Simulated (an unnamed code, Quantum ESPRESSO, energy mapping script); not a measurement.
**CrCuO2 in the delafossite structure: J from the energies of magnetic orders**

Aim: the exchange couplings of CrCuO2 in the delafossite structure from the energies of a few collinear orders, and the ordering temperature that they give.

Main program and level: Quantum ESPRESSO 7.5; PBE with U = 3.78 eV on Cr d, ortho-atomic projectors, cutoff 340 eV; plane waves, U on orthogonalised atomic orbitals unless named otherwise, collinear spin, no spin–orbit coupling.

Report form: the programs' logs are mostly left out.

**1. The starting structure**

The structure is trigonal, space group R-3m (No. 166). Conventional cell: a = 2.968 Å, b = 2.968 Å, c = 16.877 Å, α = 90.00°, β = 90.00°, γ = 120.00°. Cu has 2 O at 1.82 Å nearest. Nearest to Cr lie 6 O at 1.98 Å. O has 1 Cu at 1.82 Å and 3 Cr at 1.98 Å nearest. delafossite prototype, lattice guessed from radii. Farther neighbours and most contacts between anions are not listed.

Structure file:

```cif
data_structure
_symmetry_space_group_name_H-M 'R-3m:H'
_symmetry_Int_Tables_number 166
_cell_length_a 2.9681
_cell_length_b 2.9681
_cell_length_c 16.8765
_cell_angle_alpha 90.000
_cell_angle_beta 90.000
_cell_angle_gamma 120.000
_cell_volume 128.75
loop_
_atom_site_label
_atom_site_type_symbol
_atom_site_symmetry_multiplicity
_atom_site_Wyckoff_symbol
_atom_site_fract_x
_atom_site_fract_y
_atom_site_fract_z
_atom_site_occupancy
Cu1 Cu 3 a 0.00000 0.00000 0.00000 1
Cr1 Cr 3 b 0.33333 0.66667 0.16667 1
O1 O 6 c 0.00000 0.00000 0.10768 1
```

This cell was built for the study (delafossite prototype, lattice guessed from radii), not taken from an experiment; the compound need not form in this structure.

The cell was relaxed beforehand in the unnamed code under PBEsol with U = 3.68 eV on Cr d, ortho-atomic projectors, D3(BJ) dispersion, from parallel moments.

A Hubbard U penalises fractional filling of the shell. It raises the cost of virtual hops to the neighbours, so couplings that rest on such hops usually weaken. These runs use Quantum ESPRESSO. Settings are also changed on purpose: cutoff 340 eV.

**2. Parallel start in cell A (8 atoms)**

Each cell gets its own parallel run on the same mesh, so that most of the mesh error cancels in the differences.

The potential files are GBRV's for PBE; pw.x takes the functional from them. The tables below number the atoms in the order of the source structure, while pw.in lists the atoms with a U first.

File pw.in:

```
&control
  calculation = 'scf'
  prefix = 'pw'
  outdir = './tmp/'
  pseudo_dir = './pseudo/'
  verbosity = 'low'
/
&system
  ibrav = 0
  nat = 8
  ntyp = 3
  ecutwfc = 24.9895
  ecutrho = 199.916
  nbnd = 67
  occupations = 'smearing'
  smearing = 'fd'
  degauss = 0.00367493
  nspin = 2
  starting_magnetization(1) = 0.2143
/
&electrons
  conv_thr = 2.0e-08
  electron_maxstep = 120
  mixing_beta = 0.3
  mixing_mode = 'plain'
/
ATOMIC_SPECIES
  Cr 51.9961 Cr.upf
  Cu 63.5460 Cu.upf
  O 15.9990 O.upf
CELL_PARAMETERS angstrom
  -1.48403568 2.57042520 0.00000000
  -4.45210704 -2.57042520 0.00000000
  1.48403568 0.85680840 5.62551626
ATOMIC_POSITIONS crystal
  Cr 0.50000000 0.00000000 0.50000000
  Cr 0.00000000 0.50000000 0.50000000
  Cu 0.50000000 0.50000000 0.00000000
  Cu 0.00000000 0.00000000 0.00000000
  O 0.50000000 0.60767756 0.32303268
  O 0.00000000 0.10767756 0.32303268
  O 0.50000000 0.39232244 0.67696732
  O 0.00000000 0.89232244 0.67696732
K_POINTS automatic
  7 4 4 0 0 0
HUBBARD {ortho-atomic}
U Cr-3d 3.78
```

The run is started by

```bash
$ OMP_NUM_THREADS=1 mpirun -n 8 pw.x -nk 8 -in pw.in > pw.out
```

Wall time 25 s (8 MPI ranks of Arm Neoverse V2, shared host); peak memory 0.74 GiB.

The run ends ferromagnetic.

**3. Run 2 (compensated +−; cell A, 8 atoms)**

This order reverses 4 of the 6 neighbours at 2.97 Å, 4 of the 6 neighbours at 5.14 Å and 4 of the 6 neighbours at 5.88 Å, counted for an average magnetic atom.

Edit pw.in of step 2 so:

```diff
@@ -10,6 +10,6 @@
   nat = 8
-  ntyp = 3
+  ntyp = 4
   ecutwfc = 24.9895
   ecutrho = 199.916
-  nbnd = 67
+  nbnd = 64
   occupations = 'smearing'
@@ -19,2 +19,3 @@
   starting_magnetization(1) = 0.2143
+  starting_magnetization(2) = -0.2143
 /
@@ -27,3 +28,4 @@
 ATOMIC_SPECIES
-  Cr 51.9961 Cr.upf
+  Cr1 51.9961 Cr.upf
+  Cr2 51.9961 Cr.upf
   Cu 63.5460 Cu.upf
@@ -35,4 +37,4 @@
 ATOMIC_POSITIONS crystal
-  Cr 0.50000000 0.00000000 0.50000000
-  Cr 0.00000000 0.50000000 0.50000000
+  Cr1 0.50000000 0.00000000 0.50000000
+  Cr2 0.00000000 0.50000000 0.50000000
   Cu 0.50000000 0.50000000 0.00000000
@@ -46,2 +48,3 @@
 HUBBARD {ortho-atomic}
-U Cr-3d 3.78
+U Cr1-3d 3.78
+U Cr2-3d 3.78
```

It took 25 s on 8 MPI ranks; peak memory 0.76 GiB.

The run ends antiferromagnetic, 3.80 meV a magnetic atom below the parallel order of its cell.

**4. Run 3 (parallel; cell B, 12 atoms)**

A new cell needs its own zero of energy.

File pw.in:

```
&control
  calculation = 'scf'
  prefix = 'pw'
  outdir = './tmp/'
  pseudo_dir = './pseudo/'
  verbosity = 'low'
/
&system
  ibrav = 0
  nat = 12
  ntyp = 3
  ecutwfc = 24.9895
  ecutrho = 199.916
  nbnd = 99
  occupations = 'smearing'
  smearing = 'fd'
  degauss = 0.00367493
  nspin = 2
  starting_magnetization(1) = 0.2143
/
&electrons
  conv_thr = 3.0e-08
  electron_maxstep = 120
  mixing_beta = 0.3
  mixing_mode = 'plain'
/
ATOMIC_SPECIES
  Cr 51.9961 Cr.upf
  Cu 63.5460 Cu.upf
  O 15.9990 O.upf
CELL_PARAMETERS angstrom
  -2.96807136 0.00000000 0.00000000
  0.00000000 -3.42723360 -5.62551626
  1.48403568 -4.28404199 5.62551626
ATOMIC_POSITIONS crystal
  Cr 0.66666667 0.83333333 0.33333333
  Cr 0.00000000 0.50000000 0.00000000
  Cr 0.33333333 0.16666667 0.66666667
  Cu 0.33333333 0.66666667 0.66666667
  Cu 0.66666667 0.33333333 0.33333333
  Cu 0.00000000 0.00000000 0.00000000
  O 0.40511837 0.48720407 0.81023675
  O 0.73845171 0.15387073 0.47690341
  O 0.07178504 0.82053740 0.14357008
  O 0.92821496 0.17946260 0.85642992
  O 0.26154829 0.84612927 0.52309659
  O 0.59488163 0.51279593 0.18976325
K_POINTS automatic
  7 4 7 0 0 0
HUBBARD {ortho-atomic}
U Cr-3d 3.78
```

Run time: 1.7 min. Hardware: 8 MPI ranks; peak memory 1.2 GiB; 14 min of CPU time.

The run ends ferromagnetic. For each magnetic atom its energy differs from the parallel run of the first cell by -9.59 meV, an error that one common reference would have brought in.

**5. Uncompensated ++− start in cell B (12 atoms)**

This order reverses 2.67 of the 6 neighbours at 2.97 Å, 4 of the 6 neighbours at 5.14 Å and 4 of the 6 neighbours at 5.88 Å, counted for an average magnetic atom.

Edit pw.in of step 4 so:

```diff
@@ -10,6 +10,6 @@
   nat = 12
-  ntyp = 3
+  ntyp = 4
   ecutwfc = 24.9895
   ecutrho = 199.916
-  nbnd = 99
+  nbnd = 95
   occupations = 'smearing'
@@ -19,2 +19,3 @@
   starting_magnetization(1) = 0.2143
+  starting_magnetization(2) = -0.2143
 /
@@ -27,3 +28,4 @@
 ATOMIC_SPECIES
-  Cr 51.9961 Cr.upf
+  Cr1 51.9961 Cr.upf
+  Cr2 51.9961 Cr.upf
   Cu 63.5460 Cu.upf
@@ -35,5 +37,5 @@
 ATOMIC_POSITIONS crystal
-  Cr 0.66666667 0.83333333 0.33333333
-  Cr 0.00000000 0.50000000 0.00000000
-  Cr 0.33333333 0.16666667 0.66666667
+  Cr1 0.66666667 0.83333333 0.33333333
+  Cr1 0.00000000 0.50000000 0.00000000
+  Cr2 0.33333333 0.16666667 0.66666667
   Cu 0.33333333 0.66666667 0.66666667
@@ -50,2 +52,3 @@
 HUBBARD {ortho-atomic}
-U Cr-3d 3.78
+U Cr1-3d 3.78
+U Cr2-3d 3.78
```

It took 1.8 min on 8 MPI ranks; peak memory 1.2 GiB; 14 min of CPU time.

The run ends ferrimagnetic, 2.57 meV a magnetic atom below the parallel order of its cell.

**6. Order 5: parallel, cell C of 8 atoms**

The parallel order again, as the reference for this cell.

File pw.in:

```
&control
  calculation = 'scf'
  prefix = 'pw'
  outdir = './tmp/'
  pseudo_dir = './pseudo/'
  verbosity = 'low'
/
&system
  ibrav = 0
  nat = 8
  ntyp = 3
  ecutwfc = 24.9895
  ecutrho = 199.916
  nbnd = 67
  occupations = 'smearing'
  smearing = 'fd'
  degauss = 0.00367493
  nspin = 2
  starting_magnetization(1) = 0.2143
/
&electrons
  conv_thr = 2.0e-08
  electron_maxstep = 120
  mixing_beta = 0.3
  mixing_mode = 'plain'
/
ATOMIC_SPECIES
  Cr 51.9961 Cr.upf
  Cu 63.5460 Cu.upf
  O 15.9990 O.upf
CELL_PARAMETERS angstrom
  1.48403568 -2.57042520 0.00000000
  2.96807136 0.00000000 0.00000000
  1.48403568 -0.85680840 11.25103253
ATOMIC_POSITIONS crystal
  Cr 0.75000000 0.75000000 0.75000000
  Cr 0.25000000 0.25000000 0.25000000
  Cu 0.00000000 0.00000000 0.00000000
  Cu 0.50000000 0.50000000 0.50000000
  O 0.94616122 0.94616122 0.16151634
  O 0.44616122 0.44616122 0.66151634
  O 0.55383878 0.55383878 0.33848366
  O 0.05383878 0.05383878 0.83848366
K_POINTS automatic
  8 8 8 0 0 0
HUBBARD {ortho-atomic}
U Cr-3d 3.78
```

It took 47 s on 8 MPI ranks; peak memory 0.82 GiB; 6.2 min of CPU time.

The run ends ferromagnetic. For each magnetic atom its energy differs from the parallel run of the first cell by -16.96 meV, an error that one common reference would have brought in.

**7. Order 6: compensated +−, cell C of 8 atoms**

This order reverses 0 of the 6 neighbours at 2.97 Å, 0 of the 6 neighbours at 5.14 Å and 6 of the 6 neighbours at 5.88 Å, counted for an average magnetic atom.

Edit pw.in of step 6 so:

```diff
@@ -10,6 +10,6 @@
   nat = 8
-  ntyp = 3
+  ntyp = 4
   ecutwfc = 24.9895
   ecutrho = 199.916
-  nbnd = 67
+  nbnd = 64
   occupations = 'smearing'
@@ -19,2 +19,3 @@
   starting_magnetization(1) = 0.2143
+  starting_magnetization(2) = -0.2143
 /
@@ -27,3 +28,4 @@
 ATOMIC_SPECIES
-  Cr 51.9961 Cr.upf
+  Cr1 51.9961 Cr.upf
+  Cr2 51.9961 Cr.upf
   Cu 63.5460 Cu.upf
@@ -35,4 +37,4 @@
 ATOMIC_POSITIONS crystal
-  Cr 0.75000000 0.75000000 0.75000000
-  Cr 0.25000000 0.25000000 0.25000000
+  Cr1 0.75000000 0.75000000 0.75000000
+  Cr2 0.25000000 0.25000000 0.25000000
   Cu 0.00000000 0.00000000 0.00000000
@@ -46,2 +48,3 @@
 HUBBARD {ortho-atomic}
-U Cr-3d 3.78
+U Cr1-3d 3.78
+U Cr2-3d 3.78
```

The job ended after 46 s (8 MPI ranks; peak memory 0.83 GiB; 6.1 min of CPU time).

The run ends antiferromagnetic, 1.06 meV a magnetic atom below the parallel order of its cell.

**8. Parallel start in cell D (8 atoms)**

This run holds the same structure in another cell (b 2.968 → 5.141 Å, c 11.381 → 5.881 Å, α 82.5 → 98.4°, β 82.5 → 104.6°, γ 60.0 → 90.0°).

File pw.in:

```
&control
  calculation = 'scf'
  prefix = 'pw'
  outdir = './tmp/'
  pseudo_dir = './pseudo/'
  verbosity = 'low'
/
&system
  ibrav = 0
  nat = 8
  ntyp = 3
  ecutwfc = 24.9895
  ecutrho = 199.916
  nbnd = 67
  occupations = 'smearing'
  smearing = 'fd'
  degauss = 0.00367493
  nspin = 2
  starting_magnetization(1) = 0.2143
/
&electrons
  conv_thr = 2.0e-08
  electron_maxstep = 120
  mixing_beta = 0.3
  mixing_mode = 'plain'
/
ATOMIC_SPECIES
  Cr 51.9961 Cr.upf
  Cu 63.5460 Cu.upf
  O 15.9990 O.upf
CELL_PARAMETERS angstrom
  -2.96807136 0.00000000 0.00000000
  0.00000000 5.14085039 0.00000000
  1.48403568 -0.85680840 -5.62551626
ATOMIC_POSITIONS crystal
  Cr 0.25000000 0.75000000 0.50000000
  Cr 0.75000000 0.25000000 0.50000000
  Cu 0.00000000 0.00000000 0.00000000
  Cu 0.50000000 0.50000000 0.00000000
  O 0.83848366 0.94616122 0.67696732
  O 0.33848366 0.44616122 0.67696732
  O 0.66151634 0.55383878 0.32303268
  O 0.16151634 0.05383878 0.32303268
K_POINTS automatic
  7 4 7 0 0 0
HUBBARD {ortho-atomic}
U Cr-3d 3.78
```

It took 39 s on 8 MPI ranks; peak memory 0.8 GiB.

The run ends ferromagnetic. For each magnetic atom its energy differs from the parallel run of the first cell by 17.90 meV, an error that one common reference would have brought in.

**9. Run 8 (compensated +−; cell D, 8 atoms)**

This order reverses 4 of the 6 neighbours at 2.97 Å, 4 of the 6 neighbours at 5.14 Å and 2 of the 6 neighbours at 5.88 Å, counted for an average magnetic atom.

Edit pw.in of step 8 so:

```diff
@@ -10,6 +10,6 @@
   nat = 8
-  ntyp = 3
+  ntyp = 4
   ecutwfc = 24.9895
   ecutrho = 199.916
-  nbnd = 67
+  nbnd = 64
   occupations = 'smearing'
@@ -19,2 +19,3 @@
   starting_magnetization(1) = 0.2143
+  starting_magnetization(2) = -0.2143
 /
@@ -27,3 +28,4 @@
 ATOMIC_SPECIES
-  Cr 51.9961 Cr.upf
+  Cr1 51.9961 Cr.upf
+  Cr2 51.9961 Cr.upf
   Cu 63.5460 Cu.upf
@@ -35,4 +37,4 @@
 ATOMIC_POSITIONS crystal
-  Cr 0.25000000 0.75000000 0.50000000
-  Cr 0.75000000 0.25000000 0.50000000
+  Cr1 0.25000000 0.75000000 0.50000000
+  Cr2 0.75000000 0.25000000 0.50000000
   Cu 0.00000000 0.00000000 0.00000000
@@ -46,2 +48,3 @@
 HUBBARD {ortho-atomic}
-U Cr-3d 3.78
+U Cr1-3d 3.78
+U Cr2-3d 3.78
```

Elapsed: 34 s, on 8 MPI ranks; peak memory 0.85 GiB.

The run ends antiferromagnetic, 3.69 meV a magnetic atom below the parallel order of its cell.

**10. Mapping onto a Heisenberg model**

Each energy difference is a sum of couplings weighted by the pairs that the order reverses. A few near shells are fitted to the differences by least squares. Energies are those extrapolated to zero occupation width, not the free energies F.

The orders side by side; each is measured from the parallel order in the same cell and on the same mesh:

```
                      order  atoms  energy (meV a magnetic atom)  moments (μB)  moments kept as typed  opposed neighbours at 2.97, 5.14, 5.88 Å
         parallel in cell A      8                          0.00          2.52                    yes                                   0, 0, 0
   compensated +− in cell A      8                         -3.80          2.50                    yes                                   4, 4, 4
         parallel in cell B     12                          0.00          2.52                    yes                                   0, 0, 0
uncompensated ++− in cell B     12                         -2.57  2.50 to 2.51                    yes                                2.67, 4, 4
         parallel in cell C      8                          0.00          2.52                    yes                                   0, 0, 0
   compensated +− in cell C      8                         -1.06          2.52                    yes                                   0, 0, 6
         parallel in cell D      8                          0.00          2.52                    yes                                   0, 0, 0
   compensated +− in cell D      8                         -3.69          2.50                    yes                                   4, 4, 2
```

The Heisenberg fit (each pair counts twice, positive J is ferromagnetic):

```
 pair  distance (Å)  neighbours  J (meV)
Cr–Cr          2.97           6   -0.505
Cr–Cr          5.14           6    0.101
Cr–Cr          5.88           6  -0.0851
```

A numerical setting here is looser than careful runs use (cutoff 340 eV); how much that matters here was not tested apart from the other changes.

The first set of runs (PBE+U (3.15 eV), QE, GBRV) serves for comparison.

```
        quantity  this set  first set
J at 2.97 Å, meV    -0.505     -0.377
J at 5.14 Å, meV     0.101     0.0364
J at 5.88 Å, meV   -0.0851     -0.111
```

The coupling that led in the first set goes from -0.377 to -0.505 meV.

[Logs and program files are shortened in this print: banners, set-up blocks, solver, clock and traceback lines can be left out without a mark of their own.]

[Logs are printed without paths, hosts, clocks, repeated set-up lines and the standing remarks that a program may print on its own settings, such as how far it seeks lower states.]

[Hosts, paths, dates, database ids (printed as entryN), source tags and the programs' standing remarks are cut or masked in the printed files.]

[Where a cell is said to come from a database of computed structures, the database is the Materials Project.]
